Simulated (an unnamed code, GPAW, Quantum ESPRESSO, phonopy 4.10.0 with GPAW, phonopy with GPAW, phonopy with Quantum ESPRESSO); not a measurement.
# Li3HO (Pm-3m): converging finite-displacement phonons, part 3 of 3

Aim: how the phonons of Li3HO (Pm-3m) from displaced cells move with one setting.

Quantum ESPRESSO 7.5; DFT PBE, scalar-relativistic, plane waves, JTH PAW pseudopotentials (first level; the others are named where they enter).

So far, highest optical zone-centre mode (no LO-TO term) (cm⁻¹): step 5 (force constants by phonopy, Quantum ESPRESSO PBE (own cell)) 674; step 7 (force constants by phonopy, k mesh 8×8×8, PBE, phonopy 4.10.0 with GPAW) 722; step 10 (force constants by phonopy, k mesh 2×2×2, PBE, phonopy 4.10.0 with GPAW) 722; step 13 (force constants by phonopy, k mesh 3×3×3, PBE, phonopy 4.10.0 with GPAW) 722; step 16 (force constants by phonopy, k mesh 4×4×4, PBE, phonopy 4.10.0 with GPAW) 722.

The structure was built from a prototype and need not be the compound's stable phase.

## 18. Forces on displaced atoms, k mesh 6×6×6

Level of this step: DFT PBE, scalar-relativistic, plane waves, GPAW PAW setups (GPAW).

Input file forces.py:

```python
import os
import numpy as np
from ase.io import read, write
from gpaw import GPAW, PW, FermiDirac
from glob import glob
from ase.parallel import parprint, world

def calculator(label):
    return GPAW(mode=PW(650), xc='PBE', kpts={'size': (6, 6, 6), 'gamma': True}, occupations=FermiDirac(0.01),
                convergence={'forces': 1e-4, 'density': 1e-7}, maxiter=200, txt=label + '.txt')

forces = []
for name in sorted(glob('POSCAR-*')):
    atoms = read(name, format='vasp')
    atoms.calc = calculator(name.replace('POSCAR', 'disp'))
    forces.append(atoms.get_forces())
    parprint(name, 'energy', round(atoms.get_potential_energy(), 6), 'eV  largest force', round(float(abs(forces[-1]).max()), 5), 'eV/A', flush=True)
if world.rank == 0:
    np.save('forces.npy', np.array(forces))
```

Input file POSCAR:

```
H  O  Li
 1.0000000000000000
     3.7374089000000019    0.0000000000000000    0.0000000000000000
     0.0000000000000000    3.7374089000000019    0.0000000000000000
     0.0000000000000000    0.0000000000000000    3.7374089000000019
 H   O   Li 
   1   1   3
Direct
  0.0000000000000000  0.0000000000000000  0.0000000000000000
  0.5000000000000000  0.5000000000000000  0.5000000000000000
  0.5000000000000000  0.5000000000000000  0.0000000000000000
  0.5000000000000000  0.0000000000000000  0.5000000000000000
  0.0000000000000000  0.5000000000000000  0.5000000000000000
```

Input file displace.py:

```python
import phonopy
from phonopy.interface.calculator import read_crystal_structure, write_supercells_with_displacements

cell, info = read_crystal_structure('POSCAR', interface_mode='vasp')
ph = phonopy.Phonopy(cell, supercell_matrix=[1, 1, 1], primitive_matrix='P')
ph.generate_displacements(distance=0.02)
write_supercells_with_displacements('vasp', ph.supercell, ph.supercells_with_displacements)
ph.save('phonopy_disp.yaml')
print(len(ph.supercells_with_displacements), 'displaced supercells of', len(ph.supercell), 'atoms')
```

Launch:

```sh
$ python displace.py
$ mpirun -n 2 gpaw python forces.py
```

The program printed:

```text
POSCAR-001 energy -19.917468 eV  largest force 0.03446 eV/A
POSCAR-002 energy -19.91549 eV  largest force 0.20501 eV/A
POSCAR-003 energy -19.916394 eV  largest force 0.14938 eV/A
```

The largest force components lie between 0.034 and 0.21 eV/Å.

## 19. From forces to phonons, k mesh 6×6×6

Input file phonons.py:

```python
import numpy as np
import phonopy

ph = phonopy.load('phonopy_disp.yaml', produce_fc=False, is_nac=False)
f = np.load('forces.npy')
ph.forces = f - f.mean(axis=1, keepdims=True)
ph.produce_force_constants()
ph.symmetrize_force_constants()
ph.run_qpoints([[0, 0, 0]])
print('THz', np.round(ph.qpoints.frequencies[0], 3))
ph.set_irreps([0, 0, 0], degeneracy_tolerance=0.05)
ph.show_irreps()
```

Launch:

```sh
$ python phonons.py
```

The program printed:

```text
THz [-8.346 -8.346 -8.346 -0.     0.     0.     4.243  4.243  4.243 16.162
 16.162 16.162 21.653 21.653 21.653]

-------------------------------
  Irreducible representations
-------------------------------
q-point: [0. 0. 0.]
Point group: m-3m
Point group at q-point: m-3m

Original rotation matrices:

     1         2         3         4         5         6
 --------  --------  --------  --------  --------  --------
  1  0  0  -1  0  0   0 -1  0   0  1  0  -1  0  0   1  0  0
  0  1  0   0 -1  0   1  0  0  -1  0  0   0 -1  0   0  1  0
  0  0  1   0  0 -1   0  0  1   0  0 -1   0  0  1   0  0 -1

     7         8         9        10        11        12
 --------  --------  --------  --------  --------  --------
[...]
13        14        15        16        17        18
 --------  --------  --------  --------  --------  --------
[...]
37        38        39        40        41        42
[...]
43        44        45        46        47        48
[...]
Transformation matrix:

 1.000  0.000  0.000
 0.000  1.000  0.000
[...]
C2        sgd       C3        S6        C4        S4
[...]
C3        S6        C2        sgd       C3        S6
[...]
C4        S4        C3        S6        C4        S4
[...]
C3        S6        C2        sgd       C3        S6
 --------  --------  --------  --------  --------  --------
[...]
C2        sgd       C3        S6        C4        S4
 --------  --------  --------  --------  --------  --------
[...]
0  0 -1   0  0  1   0  0 -1   0  0  1   0  0 -1   0  0  1
  0 -1  0   0  1  0  -1  0  0   1  0  0   0  1  0   0 -1  0

Character table:

  1 (  -8.346): T1u
    ( 3,   0.0) ( 3, 180.0) ( 1,   0.0) ( 1, 180.0) ( 1, 180.0) ( 1,   0.0)
    ( 1,   0.0) ( 1, 180.0) ( 1, 180.0) ( 1,   0.0) ( 1, 180.0) ( 1,   0.0)
    ( 1, 180.0) ( 1,   0.0) ( 1, 180.0) ( 1,   0.0) ( 0,   0.0) ( 0,   0.0)
[...]
4 (  -0.000): T1u
[...]
7 (   4.243): T2u
[...]
10 (  16.162): T1u
[...]
13 (  21.653): T1u
[...]
( 0,   0.0) ( 0,   0.0) ( 1, 180.0) ( 1,   0.0) ( 0,   0.0) ( 0,   0.0)
    ( 1, 180.0) ( 1,   0.0) ( 0,   0.0) ( 0,   0.0) ( 1,   0.0) ( 1, 180.0)
```

The highest optical mode goes from 674 cm⁻¹ in the first run to 722 cm⁻¹ in the same cell.

## 20. Side by side: Quantum ESPRESSO PBE JTH PAW 50 (own cell) and GPAW PBE 650, k 6x6x6

Numbers from this step:

| Item | Value |
| --- | --- |
| root-mean-square difference | 30.27 cm⁻¹ |
| largest difference | 48.47 cm⁻¹ |

Optical modes, paired by symmetry label. Frequencies side by side, by row:

```
q (reciprocal lattice)  mode  Quantum ESPRESSO PBE JTH PAW 50 (own cell) (cm⁻¹)  GPAW PBE 650, k 6x6x6 (cm⁻¹)
                 0 0 0     1                                             -286.2                        -278.4
                 0 0 0     2                                             -286.2                        -278.4
                 0 0 0     3                                             -286.2                        -278.4
                 0 0 0     7                                              149.4                         141.5
                 0 0 0     8                                              149.4                         141.5
                 0 0 0     9                                              149.4                         141.5
                 0 0 0    10                                              504.6                         539.1
                 0 0 0    11                                              504.6                         539.1
                 0 0 0    12                                              504.6                         539.1
                 0 0 0    13                                              673.8                         722.3
                 0 0 0    14                                              673.8                         722.3
                 0 0 0    15                                              673.8                         722.3
```

The largest difference on the solved modes is 48.5 cm⁻¹, 7.2 % of the first level's highest frequency, on a mode that goes from 674 to 722 cm⁻¹.

## 21. All levels side by side

Results are set side by side.

Optical modes at the zone centre, no LO-TO term. Levels:

```
                                     level  volume (Å³/atom)  highest (cm⁻¹)  median (cm⁻¹)  lowest optical (cm⁻¹)  imaginary modes
Quantum ESPRESSO PBE JTH PAW 50 (own cell)             10.44           673.8            327                 -286.2                3
                     GPAW PBE 650, k 8x8x8             10.44           722.3          340.4                 -278.1                3
                     GPAW PBE 650, k 2x2x2             10.44           722.3          304.6                 -421.1                3
                     GPAW PBE 650, k 3x3x3             10.44           721.9          340.9                 -269.1                3
                     GPAW PBE 650, k 4x4x4             10.44           722.2          339.9                 -281.4                3
                     GPAW PBE 650, k 6x6x6             10.44           722.3          340.3                 -278.4                3
```

The highest mode spans 673.8 to 722.3 cm⁻¹ over the rows.

## 22. What came out

| Item | Value |
| --- | --- |
| space group after relaxation | Pm-3m |
| highest and lowest optical mode, Quantum ESPRESSO PBE JTH PAW 50 (own cell) | 674 and -286 cm⁻¹ |
| highest and lowest optical mode, GPAW PBE 650, k 8x8x8 | 722 and -278 cm⁻¹ |
| highest and lowest optical mode, GPAW PBE 650, k 2x2x2 | 722 and -421 cm⁻¹ |
| highest and lowest optical mode, GPAW PBE 650, k 3x3x3 | 722 and -269 cm⁻¹ |
| highest and lowest optical mode, GPAW PBE 650, k 4x4x4 | 722 and -281 cm⁻¹ |
| highest and lowest optical mode, GPAW PBE 650, k 6x6x6 | 722 and -278 cm⁻¹ |
| highest optical zone-centre mode (no LO-TO term) (first level) | 673.8 cm⁻¹ |

What this shows: Beside k 8x8x8, k 4x4x4 and k 6x6x6 hold all modes within the tolerance of 7 cm⁻¹, while k 2x2x2 moves one by 143.0 cm⁻¹. Against the plane-wave reference k 8x8x8 misses by 4.5 % of its highest frequency (root mean square), an offset that the series doesn't resolve (program, basis, potentials). With Quantum ESPRESSO PBE the optical modes of Li3HO at the zone centre run from 286i to 674 cm⁻¹, so the structure is a saddle point at this level. Without the LO-TO term the highest polar mode is the transverse one. Every level has imaginary modes at the zone centre, so this structure is a saddle point. All members share one cell. These are harmonic frequencies at zero temperature: anharmonic shifts and linewidths and thermal expansion are left out. The structure is a hypothetical one, built on a prototype.

[Host names and launcher messages were left out of these logs when they were recorded.]

[Logs are printed without paths, hosts, clocks, repeated set-up lines and the standing remarks that a program may print on its own settings, such as how far it seeks lower states.]

[Hosts, paths, dates, database ids (printed as entryN), source tags and the programs' standing remarks are cut or masked in the printed files.]
